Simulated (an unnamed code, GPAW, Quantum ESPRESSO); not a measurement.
**PbO2: valence-band photoemission**

Aim: the valence spectrum of PbO2 from He I to hard X-rays, and which orbitals make each feature.

Main program and level: unnamed code, Quantum ESPRESSO 7.5 and GPAW 26.7.0; DFT, PBE, plane-wave PAW, default files, scalar-relativistic, in the first sound run; inputs show where later runs differ.

### 1. The starting structure

The structure is tetragonal, space group P4_2/mnm (No. 136). The conventional cell has a = 4.958 Å, b = 4.958 Å, c = 3.388 Å, α = 90.00°, β = 90.00°, γ = 90.00°. Nearest to Pb lie 6 O at 2.15 to 2.17 Å. Nearest to O lie 3 Pb at 2.15 to 2.17 Å. Farther neighbours and most contacts between anions are not listed.

### 2. The base run

The base run gives the projected DOS, from which the spectra are built. The DOS is taken on a denser mesh than the density.

input.yaml

```yaml
crystal:
  lattice:
    - [4.9577, 0.0, 0.0]
    - [0.0, 4.9577, 0.0]
    - [0.0, 0.0, 3.3879]
  atoms:
    - { symbol: Pb, position: [0.5, 0.5, 0.5] }
    - { symbol: Pb, position: [0.0, 0.0, 0.0] }
    - { symbol: O, position: [0.8072, 0.1928, 0.5] }
    - { symbol: O, position: [0.6928, 0.6928, 0.0] }
    - { symbol: O, position: [0.1928, 0.8072, 0.5] }
    - { symbol: O, position: [0.3072, 0.3072, 0.0] }
kpoints:
  mp_grid: { grid: [6, 6, 8] }
  band_path:
    path:
      - [[0.0, 0.0, 0.0], [0.0, 0.5, 0.0], [0.5, 0.5, 0.0], [0.0, 0.0, 0.0], [0.0, 0.0, 0.5], [0.0, 0.5, 0.5], [0.5, 0.5, 0.5], [0.0, 0.0, 0.5]]
      - [[0.0, 0.5, 0.0], [0.0, 0.5, 0.5]]
      - [[0.5, 0.5, 0.0], [0.5, 0.5, 0.5]]
    npoints: 10
scf:
  occupations: { method: fermi_dirac, width: 0.02 }
  n_extra_bands: 16
hamiltonian:
  xc: pbe
  pseudopotentials: { kind: paw }
output:
  forces: true
  stress: true
  dos:
    projected: true
    de: 0.05
    e_range: [-30, 12]
    nscf_kmesh: { grid: [10, 10, 12] }
  fatbands: true
```

Started as:

```
dft run input.yaml --threads 4 --pin off --max-ram 12288MiB --backend cpu --events-out ev --progress --plain --runs-dir out
```

Numbers of over 12 decimals in the logs are rounded to 6 here.

What it wrote:

```text
scf.n_extra_bands = 16 over 26 filled bands (N_el = 52.0): the run solves 42 bands
Engine: dft, x86_64-unknown-linux-gnu
Pseudopotentials: kind: paw
Pseudopotential: Pb, paw, valence charge 14, recommended cutoff 420 eV (normal), Pb.paw
Pseudopotential: O, paw, valence charge 6, recommended cutoff 420 eV (normal), O.paw
Functional definition: PBE
  parameter kappa = 0.804
  parameter beta = 0.066725
  exchange = pbe_x(kappa = kappa, mu = beta*pi^2/3)
  correlation = pbe_c(beta = beta)
Crystal: 6 atoms, lattice volume = 83.270 Å³
Basis set: ecut = 420 eV, 1623 PW (Γ), exchange–correlation on 72×72×48 points (8 copies of the dense FFT grid, shifted against one another)
Bands: 42, of which v1, the nominal top of the filled ones, is band 26 counted from 1 (25 counted from 0)
Symmetry: 16 space group operations
Space group: P42/mnm (ITA 136), of the structure as read, at distance tolerance 4.4e-5 Å
k-points: 50 of 288
Non-local potential: Pb, projectors of the file, l = 0: 2, l = 1: 2, l = 2: 2, l = 3: 2
Non-local potential: O, projectors of the file, l = 0: 2, l = 1: 2, l = 2: 1
PAW form: soft (Blöchl's): semilocal exchange-correlation on the pseudo side does not see the compensation charge
PAW one-centre angular grid: Pb, 590 points (default); XC on 64 Gauss nodes
PAW one-centre angular grid: O, 110 points (default); XC on 64 Gauss nodes
Initial density: superposition of atomic densities (neutral atoms: chi_scale 0, normalization atom), corrected by the library's trained network
Initial wavefunctions: pseudopotential atomic-orbital guess
Functional: x = pbe(κ = 0.804, μ = 0.219515), c = pbe(β = 0.066725)
SCF iter   1: F=—  HF=-26077.314807 eV  |F-HF|=—  |Δ(HF+E_count)|=         —  Δρ=3.31e-3  dr2=6.33e-3  ethr=1.77e-3  ⟨swp⟩=7.1  Hψ=10755  notcnv=0  defer=197
preconditioner: auto → Resta (q_TF=auto, 2.522 Å⁻¹)  ε∞=2.9  [insulator: Δε(μ)=0.104 eV  Ē_g=21.102 eV  σ=0.020 eV  W_gap=0.83  n_scr=18 (ndim 8)  ℏωp=29.3 eV  f_vac=0.054  D(μ)=0.09/eV (n_scr^D=0)  ε∞_Penn≈2.9]
SCF iter   2: F=—  HF=-26077.315018 eV  |F-HF|=—  |Δ(HF+E_count)|=   2.11e-4  Δρ=1.52e-3  dr2=9.44e-4  ethr=1.22e-5  ⟨swp⟩=2.9  Hψ=4234  notcnv=0  defer=514
SCF iter   3: F=—  HF=-26077.315248 eV  |F-HF|=—  |Δ(HF+E_count)|=   2.30e-4  Δρ=6.92e-4  dr2=3.08e-4  ethr=1.81e-6  ⟨swp⟩=2.4  Hψ=2392  notcnv=0  defer=514
SCF iter   4: F=—  HF=-26077.315408 eV  |F-HF|=—  |Δ(HF+E_count)|=   1.60e-4  Δρ=1.09e-4  dr2=8.43e-6  ethr=5.91e-7  ⟨swp⟩=2.1  Hψ=2671  notcnv=0  defer=514
SCF iter   5: F=—  HF=-26077.315247 eV  |F-HF|=—  |Δ(HF+E_count)|=   1.61e-4  Δρ=2.26e-5  dr2=3.62e-7  ethr=1.62e-8  ⟨swp⟩=2.5  Hψ=2887  notcnv=0  defer=514
SCF iter   6: F=-26077.315248 eV  HF=-26077.315248 eV  |F-HF|=8.20e-9  |Δ(HF+E_count)|=   4.88e-7  Δρ=3.55e-6  dr2=1.01e-8  ethr=1.92e-10  ⟨swp⟩=14.1  Hψ=13640  notcnv=0
SCF 1 converged in 6 iterations: F = -26077.315248 eV  dr2 = 1.01e-8
  greatest PAW one-centre occupation: 0.988 electrons in one spin orbital (limit 2), on the Pb atom at site 1 (counted from 0), in its partial waves of l = 2
NSCF: frozen V_eff on 93 k-points
NSCF: frozen V_eff on 147 k-points
SCF converged after 6 iterations
Free energy (F): -26077.315248 eV
Harris-Foulkes:  -26077.315248 eV  (|F-HF|=8.20e-9)
Internal energy: -26077.315075 eV  (E = F + TS)
E sigma→0 (E₀):  -26077.315162 eV
Entropy (-TS):   -0.000173 eV (-0.029 meV/atom)
Fermi energy:    8.242037 eV
--- Per-component energies (eV) ---
  E_band       = -71.620214
  E_kinetic    = 1284.758836
  E_local      = -3397.684629  (includes V_loc(G=0)·N_el)
  E_nonlocal   = 904.900198
  E_hartree    = 1310.028827
  E_xc         = -727.089054
  E_vxc        = -630.849552  (∫ρ·V_xc dr)
  E_paw        = -21469.482153  (= ΣΔE_a)
  E_vpaw       = -852.811114  (= ΣTr[D̂ρ^β])
  E_aug_tail   = 0.009648  (compensation charges beyond the density's cutoff)
  E_ewald      = -3982.756747
  E_smearing   = -0.000173  (= −TS)
  E_closure    = 0.000000  (closes the sum)
  Σ components = -26077.315248   (vs F -26077.315248, Δ=0.00e0)
--- Forces (eV/Å), atoms counted from 1 ---
  atom   1  Pb     0.00000000    -0.00000000     0.00000000
  atom   2  Pb     0.00000000    -0.00000000     0.00000000
  atom   3  O     -0.04117965     0.04117965     0.00000000
  atom   4  O      0.04117965     0.04117965     0.00000000
  atom   5  O      0.04117965    -0.04117965     0.00000000
  atom   6  O     -0.04117965    -0.04117965     0.00000000
  max |Σ_I F_I| component: 3.47e-17 eV/Å
--- Stress (GPa, compression-positive) ---
        8.287996       0.000000       0.000000
        0.000000       8.287996       0.000000
        0.000000       0.000000      10.213851
  P = ⅓ Tr σ = 8.9299 GPa (89.299 kbar)
--- Band table (eV; the first three rows and the last of 50) ---
  k-point 0: bands = [... 22 lower, 7.5937, 7.6310, 7.6310, 7.6368, 8.2795, 12.6536, 14.1938, 14.1938, ... 12 higher]
  k-point 1: bands = [... 22 lower, 7.0774, 7.6897, 7.6897, 8.1759, 8.5926, 12.7709, 14.7602, 14.7602, ... 12 higher]
  k-point 2: bands = [... 22 lower, 6.4583, 7.6363, 7.6363, 7.8912, 10.0723, 12.8924, 16.0104, 16.0104, ... 12 higher]
  k-point 49: bands = [... 22 lower, 7.5213, 7.5213, 7.6639, 7.6639, 11.1927, 11.1927, 16.6587, 16.6587, ... 12 higher]
```

It took 16 s on 4 threads of Intel Xeon Platinum 8488C (Sapphire Rapids), shared host; peak memory 0.65 GiB; 30 s of CPU time.

This step gave:

- free energy: -26077.3152 eV
- energy at zero smearing: -26077.3152 eV
- Fermi energy: 8.242 eV
- symmetry operations: 16
- pressure: 8.930 GPa
- zero of energy: valence-band maximum
- share of occupied states in no projected shell: 0.005 of the occupied states in the window
- valence top on path: 0.0369 eV

Electronic bands along the path, in eV, zero at the top of the filled bands on the mesh; # counts the bands kept:

```tsv
point	#9	#10	#11	#12	#13	#14
Γ	-0.58	-0.55	-0.55	-0.54	0.10	4.48
halfway	-0.58	-0.56	-0.51	-0.12	0.75	3.98
X	-0.59	-0.59	-0.35	-0.35	2.62	2.62
halfway	-0.60	-0.60	-0.44	-0.44	2.84	2.84
M	-0.60	-0.60	-0.47	-0.47	3.04	3.04
halfway	-0.59	-0.57	-0.54	-0.24	1.57	3.70
Γ	-0.58	-0.55	-0.55	-0.54	0.10	4.48
halfway	-1.72	-0.54	-0.54	-0.28	1.90	4.72
Z	-1.12	-1.12	-0.77	-0.77	3.96	3.96
halfway	-0.95	-0.95	-0.66	-0.66	4.10	4.10
R	-0.78	-0.78	-0.14	-0.14	4.28	4.28
halfway	-0.65	-0.65	-0.54	-0.54	3.57	3.57
A	-0.66	-0.66	-0.51	-0.51	3.02	3.02
halfway	-0.86	-0.82	-0.64	-0.32	3.66	4.10
Z	-1.12	-1.12	-0.77	-0.77	3.96	3.96
jump to X	-0.59	-0.59	-0.35	-0.35	2.62	2.62
halfway	-0.62	-0.62	-0.54	-0.54	3.52	3.52
R	-0.78	-0.78	-0.14	-0.14	4.28	4.28
jump to M	-0.60	-0.60	-0.47	-0.47	3.04	3.04
halfway	-0.49	-0.49	-0.49	-0.49	3.16	3.16
A	-0.66	-0.66	-0.51	-0.51	3.02	3.02
```

Of the projections kept (Pb s, Pb p, O s, O p, not projected), the largest for each band there; the rest of the weight can lie on other orbitals:

```tsv
point	#9	#10	#11	#12	#13	#14
Γ	O p 0.98	O p 0.95	O p 0.95	O p 0.74	O p 1.00	O p 0.48
X	O p 0.95	O p 0.95	O p 0.97	O p 0.97	O p 0.48	O p 0.48
M	O p 0.95	O p 0.95	O p 0.98	O p 0.98	O p 0.50	O p 0.50
Γ	O p 0.98	O p 0.95	O p 0.95	O p 0.74	O p 1.00	O p 0.48
Z	O p 0.98	O p 0.98	O p 0.97	O p 0.97	O p 0.53	O p 0.53
R	O p 0.99	O p 0.99	O p 0.96	O p 0.96	O p 0.55	O p 0.55
```

The DOS has structure finer than the step of the table below, so its rows give means over 1 eV, whole bins alone (the curve runs from -19.8 to 12.0 eV). Peaks (eV: height): total -17.9: 11.2, -17.3: 8.21, -14.9: 50.5, -0.6: 16.6; O 2p -3.1: 4.25, -0.6: 15.9; Pb 6s -17.9: 0.544, -7.6: 1.11, 3.2: 1.07, 4.3: 0.830; Pb 6p 6.9: 1.25, 8.0: 2.24, 10.0: 2.90, 11.1: 2.61; O 2s -17.9: 6.68, -17.3: 5.17, -13.1: 1.68.

DOS against E, zero at the top of the filled bands on the mesh; means over each step; values in states/eV/cell:

```tsv
E (eV)	total	O 2p	Pb 6s	Pb 6p	O 2s	Pb 5d
-19	0	0	0	0	0	0
-18	4.33	0.0181	0.234	0.263	2.60	1.20
-17	3.67	0.0211	0.0640	0.515	2.41	0.638
-16	0.0153	8.2e-4	3.2e-5	2.4e-4	0.00121	0.0130
-15	15.7	0.261	0.0299	0.0846	0.289	15.0
-14	2.08	0.0634	0.0352	0.0703	0.514	1.40
-13	2.19	0.0479	0.0382	0.0508	0.738	1.31
-12	0	0	0	0	0	0
-11	0	0	0	0	0	0
-10	0	0	0	0	0	0
-9	0	0	0	0	0	0
-8	0.885	0.408	0.419	0.0135	0.0299	0.0103
-7	1.76	0.803	0.774	0.0334	0.112	0.0261
-6	0.907	0.423	0.350	0.0203	0.0917	0.0167
-5	0.424	0.232	0.117	0.0304	0.0364	0.00449
-4	2.24	1.66	0.0534	0.433	0.0426	0.0241
-3	3.96	3.10	0.0391	0.647	0.0779	0.0468
-2	3.33	2.78	0.0308	0.332	0.0908	0.0575
-1	7.56	7.16	0.0211	0.113	0.0401	0.138
0	2.98	2.88	0.0139	0.0151	0.00791	0.0437
1	0.171	0.0903	0.0543	0.00620	0.0179	6.5e-4
2	0.413	0.206	0.142	0.0195	0.0383	0.00196
3	1.54	0.746	0.592	0.0779	0.0933	0.00781
4	1.71	0.857	0.708	0.0563	0.0525	0.00464
5	0.122	0.0622	0.0542	0.00102	8.1e-4	2.6e-4
6	0.191	0.00927	0.00293	0.146	0.0226	9.5e-5
7	1.31	0.153	0.0254	0.940	0.131	0.00116
8	2.25	0.297	0.0572	1.53	0.242	0.00262
9	1.53	0.210	0.0399	1.07	0.0927	0.00134
10	2.64	0.405	0.0398	1.88	0.0756	0.00123
11	2.97	0.410	0.0131	2.04	0.0387	0.00109
```

Simulated valence spectra by photon energy, shown to 13 eV, since a deeper line would dwarf them at some energies; the 100 % can be that line's tail at the edge; this run's widths, added to any smearing of the DOS itself: Gaussian 0.35 eV, Lorentzian 0.1 eV plus 0.08 an eV of depth. The intensity by binding energy, zero at the top of the filled bands on the mesh; values in % of the maximum within 13 eV:

```tsv
binding energy (eV)	21.2 eV	100 eV	1486.7 eV	5414.7 eV
-1.0	1.24	1.47	1.37	1.36
-0.5	2.54	2.77	1.70	1.64
0.0	18.0	18.1	4.45	3.60
0.5	95.6	95.6	19.2	14.1
1.0	60.0	60.0	14.1	11.4
1.5	33.3	33.3	11.0	10.2
2.0	29.0	28.5	10.6	10.5
2.5	28.5	27.4	11.0	11.6
3.0	31.6	29.5	11.5	13.0
3.5	27.2	25.1	10.4	12.3
4.0	17.6	16.4	8.29	9.98
4.5	9.26	9.06	6.36	7.69
5.0	4.55	5.15	6.09	7.47
5.5	4.38	5.38	7.78	9.85
6.0	5.16	6.40	9.77	12.8
6.5	6.22	7.54	11.8	16.1
7.0	7.49	8.80	13.9	19.8
7.5	7.17	8.37	13.8	19.9
8.0	4.13	5.40	10.6	14.2
8.5	1.66	3.13	8.39	9.77
9.0	0.825	2.55	8.49	9.15
9.5	0.521	2.58	9.63	10.1
10.0	0.372	2.89	11.5	11.8
10.5	0.285	3.44	14.2	14.5
11.0	0.228	4.34	18.3	18.6
11.5	-	5.82	24.9	25.2
12.0	-	8.53	36.7	37.0
12.5	-	14.2	60.8	61.0
```

Maxima picked by a test of local sharpness, so broad peaks and shoulders can be missing; peaks within 0.45 eV of a curve's cut are left out. Valence peaks, by row:

```tsv
photon energy (eV)	binding energy (eV)	height (% of the maximum within 13 eV)	main shell	its share (%)
21.2	7.207	7.681	O 2p	87.55
21.2	3.107	32.36	O 2p	89.04
21.2	0.5574	100	O 2p	99.58
100	17.46	31.88	O 2s	55.65
100	15.01	91.08	Pb 5d	93.71
100	7.157	8.955	O 2p	73.43
100	3.107	30.03	O 2p	93.71
100	0.5574	100	O 2p	97.27
1487	17.36	105.7	Pb 5d	66.33
1487	15.01	438.4	Pb 5d	97.89
1487	7.257	14.3	Pb 6s	44.24
1487	3.107	11.57	Pb 5d	36.73
1487	0.6074	20.36	Pb 5d	60.21
5415	15.01	455.9	Pb 5d	98.75
5415	7.257	20.63	Pb 6s	66.07
5415	3.157	13.34	Pb 6p	51.02
5415	0.6074	15.1	Pb 5d	85.18
```

The intensity has structure finer than the step of the table below, so its rows give means over 1 eV, whole bins alone (the curve runs from -19.8 to 1.47 eV). Peaks (eV: height): O K -0.6: 99.5; O K, E along x -0.5: 117; O K, E along y -0.5: 117; O K, E along z -3.1: 46.7, -0.6: 65.8.

Shapes are the site's partial DOS without matrix elements, which overweights lines from ligand s bands. Table of intensity by emission energy less the core level's binding energy, zero at the top of the filled bands on the mesh; means over each step; values in % of the unpolarised maximum:

```tsv
emission energy less the core level's binding energy (eV)	O K	O K, E along x	O K, E along y	O K, E along z
-19	0.150	0.148	0.148	0.155
-18	0.270	0.266	0.266	0.277
-17	0.388	0.376	0.376	0.411
-16	0.766	0.742	0.742	0.814
-15	1.39	1.35	1.35	1.46
-14	0.989	0.955	0.955	1.06
-13	0.640	0.577	0.577	0.764
-12	0.373	0.341	0.341	0.437
-11	0.356	0.330	0.330	0.407
-10	0.497	0.461	0.461	0.568
-9	1.09	1.02	1.02	1.22
-8	4.42	4.04	4.04	5.17
-7	7.30	6.39	6.39	9.11
-6	5.52	5.32	5.32	5.93
-5	5.98	6.01	6.01	5.93
-4	18.3	15.4	15.4	24.1
-3	31.1	24.1	24.1	45.1
-2	32.9	31.2	31.2	36.4
-1	70.9	81.4	81.4	49.9
0	37.6	46.0	46.0	20.7
```

Window up to 12.0 eV. Shell moments, by row:

```tsv
element	shell	occupied states an atom	centre of occupied part (eV)	rms width of occupied part (eV)	centre up to the window's top (eV)	rms width up to the window's top (eV)
Pb	6s	1.105	-8.41	4.231	-2.951	7.025
Pb	6p	1.31	-8.226	6.718	5.112	8.324
Pb	5d	9.985	-14.85	1.995	-14.82	2.11
O	2s	1.771	-15.77	3.624	-13.42	7.757
O	2p	4.954	-2.381	2.633	-1.086	4.107
```

The broadened DOS, unweighted empty DOS has structure finer than the step of the table below, so its rows give means over 0.5 eV, whole bins alone (the curve runs from -0.932 to 11.4 eV). Peaks (eV: height): 3.37: 2.10, 7.97: 2.53, 9.87: 2.95, 11.17: 3.21.

Broadened DOS, unweighted empty DOS against E, zero at the top of the filled bands on the mesh; means over each step:

```tsv
E (eV)	broadened DOS, unweighted empty DOS (states/eV/cell)
-0.5	0.00160
0.0	0.0402
0.5	0.106
1.0	0.170
1.5	0.265
2.0	0.409
2.5	0.700
3.0	1.57
3.5	2.01
4.0	1.71
4.5	0.936
5.0	0.0871
5.5	0.00367
6.0	0.158
6.5	0.880
7.0	1.37
7.5	1.71
8.0	2.39
8.5	1.76
9.0	1.50
9.5	2.16
10.0	2.79
10.5	2.44
11.0	2.99
```

The spectra weight each projected shell by its atomic cross section (Dirac–Hartree–Slater) and angular factor, for linear light with the analyser at 10° from the polarisation. Broadening, on top of any smearing of the DOS itself: a Gaussian of 0.35 eV and a Lorentzian of 0.1 eV plus 0.08 times the binding energy (full widths), Fermi edge at 300 K. Curves are cut 10 eV under the photon energy, above any shell that the free atom's threshold puts out of reach, or at the lower edge of the window: 11.2 eV at 21.2 eV, 19.9 eV at 100 eV, 19.9 eV at 1486.7 eV and 19.9 eV at 5414.7 eV. Dipole terms alone, which is rough above 3 keV; no background, satellites or final-state effects.

How the area divides among the shells (%):

```tsv
shell	21.2 eV	100 eV	1486.7 eV	5414.7 eV
Pb 6s	1.1	0.2	1.6	3.4
Pb 6p	4.6	0.1	1.0	2.0
Pb 5d	0.0	47.1	86.3	89.6
O 2s	0.0	14.6	10.2	4.9
O 2p	94.3	37.9	1.0	0.1
```

Cross sections used, in Mb an electron:

```tsv
shell	21.2 eV	100 eV	1486.7 eV	5414.7 eV
Pb 6s	0.31	0.014	4.9e-4	5.5e-5
Pb 6p	0.99	0.014	2.8e-4	3.0e-5
Pb 5d	-	0.35	0.0037	2.0e-4
O 2s	-	0.26	9.4e-4	2.4e-5
O 2p	2.7	0.29	6.3e-5	4.6e-7
```

At this lattice the functional leaves a pressure of 8.9 GPa, which widens the bands against the functional's own equilibrium.

(Part 1 of 7 ends here.)

[Logs are printed without paths, hosts, clocks, repeated set-up lines and the standing remarks that a program may print on its own settings, such as how far it seeks lower states.]

[Hosts, paths, dates, database ids (printed as entryN), source tags and the programs' standing remarks are cut or masked in the printed files.]

[Maps of the electrostatic potential energy from the unnamed code leave out the sawtooth potential of an applied field or a dipole correction, so their vacuum need not be flat; work functions include it.]

[Peak lists hold at most the 14 tallest peaks of each spectrum; further lines can be left out.]
